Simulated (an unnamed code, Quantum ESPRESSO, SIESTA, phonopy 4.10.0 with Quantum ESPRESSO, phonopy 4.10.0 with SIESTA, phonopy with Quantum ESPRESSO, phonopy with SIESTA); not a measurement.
## NaMgI3 (Pm-3m): converging finite-displacement phonons

Aim: how the phonons of NaMgI3 (Pm-3m) from displaced cells move with one setting.

Method: DFT LDA, scalar-relativistic, plane waves, JTH PAW pseudopotentials (first level), in Quantum ESPRESSO 7.5.

Report form: the programs' logs are mostly left out.

The structure was built from a prototype and need not be the compound's stable phase.

### Step 1. Set-up

It takes space group Pm-3m (No. 221, cubic). The conventional cell has a = 5.665 Å, b = 5.665 Å, c = 5.665 Å, α = 90.00°, β = 90.00°, γ = 90.00°. Nearest to Na lie 12 I at 4.01 Å. Mg has 6 I at 2.83 Å nearest. I has 2 Mg at 2.83 Å and 4 Na at 4.01 Å nearest. Farther neighbours and most contacts between anions are not listed.

### Step 2. A probe with smearing

A cheap run with smearing and empty bands tells whether the crystal has a gap, which sets the smearing width and the k meshes later on.

This step: DFT LDA, scalar-relativistic, plane waves, PAW; PAW set soft_1 (unnamed code).

input.yaml

```yaml
crystal:
  lattice:
    - [5.6648, 0.0, 0.0]
    - [0.0, 5.6648, 0.0]
    - [0.0, 0.0, 5.6648]
  atoms:
    - { symbol: Na, position: [0.0, 0.0, 0.0] }
    - { symbol: Mg, position: [0.5, 0.5, 0.5] }
    - { symbol: I, position: [0.5, 0.5, 0.0] }
    - { symbol: I, position: [0.5, 0.0, 0.5] }
    - { symbol: I, position: [0.0, 0.5, 0.5] }
kpoints:
  mp_grid: { grid: [4, 4, 4] }
hamiltonian:
  xc: lda
  pseudopotentials: { kind: paw, paw: { folder: soft_1 }, xc_functional: pbe }
scf:
  occupations: { method: gaussian, width: 0.1 }
output:
  forces: true
  stress: true
  eigenvalues: true
```

On the command line:

```sh
dft run input.yaml --threads 4 --pin off --max-ram 9216MiB --backend cpu --events-out ev --progress --plain --runs-dir out
```

Wall time 1.2 s (4 threads of Intel Xeon at 2.70GHz, shared host); peak memory 0.48 GiB.

Worked out from the results:

| Quantity | Value |
| --- | --- |
| pressure | -0.2818 GPa |
| gap on the k-mesh | 1.083 eV |
| volume per atom | 36.36 Å³ |

A gap of 1.1 eV opens on this mesh, so the crystal is taken as an insulator; the start stands at -0.28 GPa.

### Step 3. Relaxing the cell, Quantum ESPRESSO LDA

A level has its own equilibrium cell, which is sought here; levels that aren't relaxed below take the first one's cell. Plane waves with JTH PAW potentials: the basis doesn't move with the atoms and converges with the cutoff.

This step: DFT LDA, scalar-relativistic, plane waves, JTH PAW pseudopotentials (Quantum ESPRESSO 7.5).

relax.py

```python
import os
import numpy as np
from ase.io import read, write
from ase.calculators.espresso import Espresso, EspressoProfile
from ase.constraints import FixSymmetry
from ase.optimize import BFGS
from ase.filters import FrechetCellFilter

def calculator(label):
    return Espresso(profile=EspressoProfile(command='mpirun -n 4 pw.x -nk 4', pseudo_dir=os.path.abspath('pseudo')), directory=label,
                    pseudopotentials={'Na': 'Na.upf', 'Mg': 'Mg.upf', 'I': 'I.upf'}, kpts=(4, 4, 4),
                    input_data=dict(ecutwfc=68.0, ecutrho=340.0, occupations='smearing', smearing='gaussian', degauss=0.002, conv_thr=1e-10,
                                    mixing_beta=0.7, electron_maxstep=200, tprnfor=True, tstress=True, disk_io='none'))

atoms = read('POSCAR')
atoms.set_constraint(FixSymmetry(atoms, symprec=1e-3))
atoms.calc = calculator('relax')
opt = BFGS(FrechetCellFilter(atoms), trajectory='relax.traj')
if not opt.run(fmax=0.002, steps=80):
    raise RuntimeError('relaxation not converged')
print('cell', atoms.cell.cellpar().round(4), 'volume per atom', round(atoms.get_volume() / len(atoms), 4))
```

POSCAR

```
Na Mg I 
 1.0000000000000000
     5.6647999999999996    0.0000000000000000    0.0000000000000000
     0.0000000000000000    5.6647999999999996    0.0000000000000000
     0.0000000000000000    0.0000000000000000    5.6647999999999996
 Na  Mg  I  
   1   1   3
Direct
  0.0000000000000000  0.0000000000000000  0.0000000000000000
  0.5000000000000000  0.5000000000000000  0.5000000000000000
  0.5000000000000000  0.5000000000000000  0.0000000000000000
  0.5000000000000000  0.0000000000000000  0.5000000000000000
  0.0000000000000000  0.5000000000000000  0.5000000000000000
```

On the command line:

```sh
python relax.py
```

Step by step:

```tsv
step	energy less that of the first step (eV)	volume (Å³)
1	0.0000	181.78
2	-0.0001	181.70
3	-0.0012	179.89
```

```tsv
conventional cell, symmetrised	before	after	change
a (Å)	5.665	5.645	-0.3 %
b (Å)	5.665	5.645	-0.3 %
c (Å)	5.665	5.645	-0.3 %
volume (Å³/atom)	36.36	35.98	-1.0 %
```

The relaxed structure:

```xyz
5
Lattice="5.6451 0.0000 0.0000 0.0000 5.6451 0.0000 0.0000 0.0000 5.6451" Properties=species:S:1:pos:R:3 pbc="T T T"
Na    0.0000    0.0000    0.0000
Mg    2.8225    2.8225    2.8225
I     2.8225    2.8225    0.0000
I     2.8225    0.0000    2.8225
I     0.0000    2.8225    2.8225
```

Worked out from the results:

```
volume per atom : 35.98 Å³
```

The cutoff is raised for this step, since the stress converges more slowly than the forces and a low one would shrink the cell.

### Step 4. Forces on displaced atoms, Quantum ESPRESSO LDA (own cell)

At the zone centre all cells move alike, so single atoms of the unit cell are moved, by 0.02 Å along the few directions that symmetry leaves unlike. A plane-wave run of another program serves as the yardstick of the series.

forces.py

```python
import os
import numpy as np
from ase.io import read, write
from ase.calculators.espresso import Espresso, EspressoProfile
from glob import glob

def calculator(label):
    return Espresso(profile=EspressoProfile(command='mpirun -n 4 pw.x -nk 4', pseudo_dir=os.path.abspath('pseudo')), directory=label,
                    pseudopotentials={'Na': 'Na.upf', 'Mg': 'Mg.upf', 'I': 'I.upf'}, kpts=(4, 4, 4),
                    input_data=dict(ecutwfc=50.0, ecutrho=250.0, occupations='smearing', smearing='gaussian', degauss=0.002, conv_thr=1e-10,
                                    mixing_beta=0.7, electron_maxstep=200, tprnfor=True, tstress=False, disk_io='none'))

forces = []
for name in sorted(glob('POSCAR-*')):
    atoms = read(name, format='vasp')
    atoms.calc = calculator(name.replace('POSCAR', 'disp'))
    forces.append(atoms.get_forces())
    print(name, 'energy', round(atoms.get_potential_energy(), 6), 'eV  largest force', round(float(abs(forces[-1]).max()), 5), 'eV/A', flush=True)
np.save('forces.npy', np.array(forces))
```

POSCAR

```
Na Mg I 
 1.0000000000000000
     5.6450726000000007    0.0000000000000000    0.0000000000000000
     0.0000000000000000    5.6450726000000007    0.0000000000000000
     0.0000000000000000    0.0000000000000000    5.6450726000000007
 Na  Mg  I  
   1   1   3
Direct
  0.0000000000000000  0.0000000000000000  0.0000000000000000
  0.4999999999999999  0.4999999999999999  0.4999999999999999
  0.4999999999999999  0.4999999999999999  0.0000000000000000
  0.4999999999999999  0.0000000000000000  0.4999999999999999
  0.0000000000000000  0.4999999999999999  0.4999999999999999
```

displace.py

```python
import phonopy
from phonopy.interface.calculator import read_crystal_structure, write_supercells_with_displacements

cell, info = read_crystal_structure('POSCAR', interface_mode='vasp')
ph = phonopy.Phonopy(cell, supercell_matrix=[1, 1, 1], primitive_matrix='P')
ph.generate_displacements(distance=0.02)
write_supercells_with_displacements('vasp', ph.supercell, ph.supercells_with_displacements)
ph.save('phonopy_disp.yaml')
print(len(ph.supercells_with_displacements), 'displaced supercells of', len(ph.supercell), 'atoms')
```

On the command line:

```sh
python displace.py
python forces.py
```

The largest force components lie between 0.0100 and 0.077 eV/Å. The forces are taken at 50 Ry, well under the cutoff of the relaxation, so they carry a larger basis error.

### Step 5. From forces to phonons, Quantum ESPRESSO LDA (own cell)

Forces over shifts give the constants, symmetry fills in the rest, and the drift of the forces is removed so that the acoustic modes vanish at Γ.

phonons.py

```python
import numpy as np
import phonopy

ph = phonopy.load('phonopy_disp.yaml', produce_fc=False, is_nac=False)
f = np.load('forces.npy')
ph.forces = f - f.mean(axis=1, keepdims=True)
ph.produce_force_constants()
ph.symmetrize_force_constants()
ph.run_qpoints([[0, 0, 0]])
print('THz', np.round(ph.qpoints.frequencies[0], 3))
ph.set_irreps([0, 0, 0], degeneracy_tolerance=0.05)
ph.show_irreps()
```

On the command line:

```sh
python phonons.py
```

Worked out from the results:

- highest optical zone-centre mode (no LO-TO term): 196.6 cm⁻¹
- lowest optical zone-centre mode: -80.91 cm⁻¹

No LO-TO term; unit eigenvectors of the mass-weighted matrix. Modes at Γ, with each element's share of the kinetic energy (negative means imaginary):

```tsv
mode	frequency (cm⁻¹)	symmetry	Na %	Mg %	I %
1	-80.9	T1u	91	0	9
2	-80.9	T1u	91	0	9
3	-80.9	T1u	91	0	9
4	-19.9	T2u	0	0	100
5	-19.9	T2u	0	0	100
6	-19.9	T2u	0	0	100
7	0.0	T1u	5	6	89
8	0.0	T1u	5	6	89
9	0.0	T1u	5	6	89
10	49.7	T1u	3	23	74
11	49.7	T1u	3	23	74
12	49.7	T1u	3	23	74
13	196.6	T1u	0	71	29
14	196.6	T1u	0	71	29
15	196.6	T1u	0	71	29
```

Displacements in mode 1 (-80.9 cm⁻¹), the largest set to 1:
```
Na1  1.00  0.00  0.00
Mg2  0.04  0.00  0.00
I3  -0.09  0.00  0.00
I4  -0.09  0.00  0.00
I5   0.00  0.00  0.00
```

Displacements in mode 15 (196.6 cm⁻¹), the largest set to 1:
```
Na1  0.00  0.00  0.00
Mg2  1.00  0.00  0.00
I3   0.04  0.00  0.00
I4   0.04  0.00  0.00
I5  -0.27  0.00  0.00
```

The lowest optical mode at Γ is imaginary, 81i cm⁻¹.

### Step 6. Forces on displaced atoms, energy shift 0.001 Ry

The energy shift sets how far the orbitals reach: a small one means longer, softer and dearer orbitals. Strictly confined atomic orbitals (DZ) keep the basis small; forces then carry an error of the basis and a ripple from the real-space grid.

This step: DFT LDA, numerical atomic orbitals (DZ), PseudoDojo norm-conserving pseudopotentials converted to PSML (SIESTA 5.4.2).

forces.py

```python
import os
import numpy as np
from ase.io import read, write
from ase.units import Rydberg
from ase.calculators.siesta import Siesta
from ase.calculators.siesta.parameters import Species
from glob import glob

def calculator(label):
    return Siesta(label='siesta', directory=label, command='mpirun -n 4 siesta < PREFIX.fdf > PREFIX.out', xc='PW92', basis_set='DZ',
                  energy_shift=0.001 * Rydberg, mesh_cutoff=800 * Rydberg, spin='non-polarized', pseudo_path=os.path.abspath('pseudo'), symlink_pseudos=True,
                  species=[Species(symbol=e, basis_set='DZ', pseudopotential=e + '.psml') for e in ['Na', 'Mg', 'I']],
                  fdf_arguments={'kgrid.MonkhorstPack': ['4 0 0 0.0', '0 4 0 0.0', '0 0 4 0.0'], 'SCF.DM.Tolerance': 1e-6, 'MaxSCFIterations': 200, 'SCF.MustConverge': True,
                                 'ElectronicTemperature': '0.01 eV', 'SCF.Mixer.Weight': 0.2, 'SCF.Mixer.History': 8, 'Diag.ParallelOverK': True,
                                 'Grid.CellSampling': ['0.5 0.5 0.0', '0.5 0.0 0.5', '0.0 0.5 0.5']})

forces = []
for name in sorted(glob('POSCAR-*')):
    atoms = read(name, format='vasp')
    atoms.calc = calculator(name.replace('POSCAR', 'disp'))
    forces.append(atoms.get_forces())
    print(name, 'energy', round(atoms.get_potential_energy(), 6), 'eV  largest force', round(float(abs(forces[-1]).max()), 5), 'eV/A', flush=True)
np.save('forces.npy', np.array(forces))
```

POSCAR is that of step 4.

displace.py is that of step 4.

On the command line:

```sh
python displace.py
python forces.py
```

The largest force components lie between 0.0069 and 0.14 eV/Å.

### Step 7. Force constants by phonopy, energy shift 0.001 Ry

phonons.py is that of step 5.

On the command line:

```sh
python phonons.py
```

The highest optical mode goes from 197 cm⁻¹ in the first run to 290 cm⁻¹ in the same cell.

### Step 8. Side by side: Quantum ESPRESSO LDA JTH PAW 50 (own cell) and SIESTA LDA DZ, shift 0.001 Ry

Both runs label their modes, so like is set beside like.

Numbers from this step:

```
root-mean-square difference : 47.44 cm⁻¹
largest difference          : 93.36 cm⁻¹
```

Optical modes, paired by symmetry label. Frequencies side by side, by row:

```tsv
q (reciprocal lattice)	mode	Quantum ESPRESSO LDA JTH PAW 50 (own cell) (cm⁻¹)	SIESTA LDA DZ, shift 0.001 Ry (cm⁻¹)
0 0 0	1	-80.91	-73.16
0 0 0	2	-80.91	-73.16
0 0 0	3	-80.91	-73.16
0 0 0	4	-19.85	-10.64
0 0 0	5	-19.85	-10.64
0 0 0	6	-19.85	-10.64
0 0 0	10	49.66	61.59
0 0 0	11	49.66	61.59
0 0 0	12	49.66	61.59
0 0 0	13	196.6	289.9
0 0 0	14	196.6	289.9
0 0 0	15	196.6	289.9
```

The largest difference on the solved modes is 93.4 cm⁻¹, 47 % of the first level's highest frequency, on a mode that goes from 197 to 290 cm⁻¹.

### Step 9. Displaced cells, energy shift 0.005 Ry

Changes to forces.py since step 6:

```diff
@@ -10,3 +10,3 @@
     return Siesta(label='siesta', directory=label, command='mpirun -n 4 siesta < PREFIX.fdf > PREFIX.out', xc='PW92', basis_set='DZ',
-                  energy_shift=0.001 * Rydberg, mesh_cutoff=800 * Rydberg, spin='non-polarized', pseudo_path=os.path.abspath('pseudo'), symlink_pseudos=True,
+                  energy_shift=0.005 * Rydberg, mesh_cutoff=800 * Rydberg, spin='non-polarized', pseudo_path=os.path.abspath('pseudo'), symlink_pseudos=True,
                   species=[Species(symbol=e, basis_set='DZ', pseudopotential=e + '.psml') for e in ['Na', 'Mg', 'I']],
```

POSCAR is that of step 6.

displace.py is that of step 6.

On the command line:

```sh
python displace.py
python forces.py
```

The largest force components lie between 0.013 and 0.12 eV/Å.

### Step 10. From forces to phonons, energy shift 0.005 Ry

phonons.py is that of step 7.

On the command line:

```sh
python phonons.py
```

The highest optical mode goes from 197 cm⁻¹ in the first run to 287 cm⁻¹ in the same cell.

### Step 11. The two compared: Quantum ESPRESSO LDA JTH PAW 50 (own cell) and SIESTA LDA DZ, shift 0.005 Ry

Worked out from the results:

```
root-mean-square difference : 46.6 cm⁻¹
largest difference          : 90.05 cm⁻¹
```

Optical modes, paired by symmetry label. Frequencies side by side, by row:

```tsv
q (reciprocal lattice)	mode	Quantum ESPRESSO LDA JTH PAW 50 (own cell) (cm⁻¹)	SIESTA LDA DZ, shift 0.005 Ry (cm⁻¹)
0 0 0	1	-80.91	-96.7
0 0 0	2	-80.91	-96.7
0 0 0	3	-80.91	-96.7
0 0 0	4	-19.85	-23.41
0 0 0	5	-19.85	-23.41
0 0 0	6	-19.85	-23.41
0 0 0	10	49.66	67.39
0 0 0	11	49.66	67.39
0 0 0	12	49.66	67.39
0 0 0	13	196.6	286.6
0 0 0	14	196.6	286.6
0 0 0	15	196.6	286.6
```

The largest difference on the solved modes is 90.0 cm⁻¹, 46 % of the first level's highest frequency, on a mode that goes from 197 to 287 cm⁻¹.

### Step 12. Displaced cells, energy shift 0.01 Ry

Changes to forces.py since step 9:

```diff
@@ -10,3 +10,3 @@
     return Siesta(label='siesta', directory=label, command='mpirun -n 4 siesta < PREFIX.fdf > PREFIX.out', xc='PW92', basis_set='DZ',
-                  energy_shift=0.005 * Rydberg, mesh_cutoff=800 * Rydberg, spin='non-polarized', pseudo_path=os.path.abspath('pseudo'), symlink_pseudos=True,
+                  energy_shift=0.01 * Rydberg, mesh_cutoff=800 * Rydberg, spin='non-polarized', pseudo_path=os.path.abspath('pseudo'), symlink_pseudos=True,
                   species=[Species(symbol=e, basis_set='DZ', pseudopotential=e + '.psml') for e in ['Na', 'Mg', 'I']],
```

POSCAR is that of step 9.

displace.py is that of step 9.

On the command line:

```sh
python displace.py
python forces.py
```

The largest force components lie between 0.014 and 0.11 eV/Å.

### Step 13. Force constants by phonopy, energy shift 0.01 Ry

phonons.py is that of step 10.

On the command line:

```sh
python phonons.py
```

The highest optical mode goes from 197 cm⁻¹ in the first run to 273 cm⁻¹ in the same cell.

### Step 14. The two compared: Quantum ESPRESSO LDA JTH PAW 50 (own cell) and SIESTA LDA DZ, shift 0.01 Ry

Worked out from the results:

```yaml
root_mean_square_difference: 40.95 cm⁻¹
largest_difference: 76.23 cm⁻¹
```

Optical modes, paired by symmetry label. Frequencies side by side, by row:

```tsv
q (reciprocal lattice)	mode	Quantum ESPRESSO LDA JTH PAW 50 (own cell) (cm⁻¹)	SIESTA LDA DZ, shift 0.01 Ry (cm⁻¹)
0 0 0	1	-80.91	-101
0 0 0	2	-80.91	-101
0 0 0	3	-80.91	-101
0 0 0	4	-19.85	-21.39
0 0 0	5	-19.85	-21.39
0 0 0	6	-19.85	-21.39
0 0 0	10	49.66	71.76
0 0 0	11	49.66	71.76
0 0 0	12	49.66	71.76
0 0 0	13	196.6	272.8
0 0 0	14	196.6	272.8
0 0 0	15	196.6	272.8
```

The largest difference on the solved modes is 76.2 cm⁻¹, 39 % of the first level's highest frequency, on a mode that goes from 197 to 273 cm⁻¹.

### Step 15. Forces on displaced atoms, energy shift 0.02 Ry

Changes to forces.py since step 12:

```diff
@@ -10,3 +10,3 @@
     return Siesta(label='siesta', directory=label, command='mpirun -n 4 siesta < PREFIX.fdf > PREFIX.out', xc='PW92', basis_set='DZ',
-                  energy_shift=0.01 * Rydberg, mesh_cutoff=800 * Rydberg, spin='non-polarized', pseudo_path=os.path.abspath('pseudo'), symlink_pseudos=True,
+                  energy_shift=0.02 * Rydberg, mesh_cutoff=800 * Rydberg, spin='non-polarized', pseudo_path=os.path.abspath('pseudo'), symlink_pseudos=True,
                   species=[Species(symbol=e, basis_set='DZ', pseudopotential=e + '.psml') for e in ['Na', 'Mg', 'I']],
```

POSCAR is that of step 12.

displace.py is that of step 12.

On the command line:

```sh
python displace.py
python forces.py
```

The largest force components lie between 0.018 and 0.097 eV/Å.

### Step 16. From forces to phonons, energy shift 0.02 Ry

phonons.py is that of step 13.

On the command line:

```sh
python phonons.py
```

The highest optical mode goes from 197 cm⁻¹ in the first run to 251 cm⁻¹ in the same cell.

### Step 17. Side by side: Quantum ESPRESSO LDA JTH PAW 50 (own cell) and SIESTA LDA DZ, shift 0.02 Ry

Numbers from this step:

| Quantity | Value |
| --- | --- |
| root-mean-square difference | 39.08 cm⁻¹ |
| largest difference | 54.1 cm⁻¹ |

Optical modes, paired by symmetry label. Frequencies side by side, by row:

```tsv
q (reciprocal lattice)	mode	Quantum ESPRESSO LDA JTH PAW 50 (own cell) (cm⁻¹)	SIESTA LDA DZ, shift 0.02 Ry (cm⁻¹)
0 0 0	1	-80.91	-111.3
0 0 0	2	-80.91	-111.3
0 0 0	3	-80.91	-111.3
0 0 0	4	-19.85	12.51
0 0 0	5	-19.85	12.51
0 0 0	6	-19.85	12.51
0 0 0	10	49.66	84.47
0 0 0	11	49.66	84.47
0 0 0	12	49.66	84.47
0 0 0	13	196.6	250.7
0 0 0	14	196.6	250.7
0 0 0	15	196.6	250.7
```

The largest difference on the solved modes is 54.1 cm⁻¹, 28 % of the first level's highest frequency, on a mode that goes from 197 to 251 cm⁻¹.

(Continued in part 2 of 2.)

[Host names and launcher messages were left out of these logs when they were recorded.]

[Logs are printed without paths, hosts, clocks, repeated set-up lines and the standing remarks that a program may print on its own settings, such as how far it seeks lower states.]

[Hosts, paths, dates, database ids (printed as entryN), source tags and the programs' standing remarks are cut or masked in the printed files.]
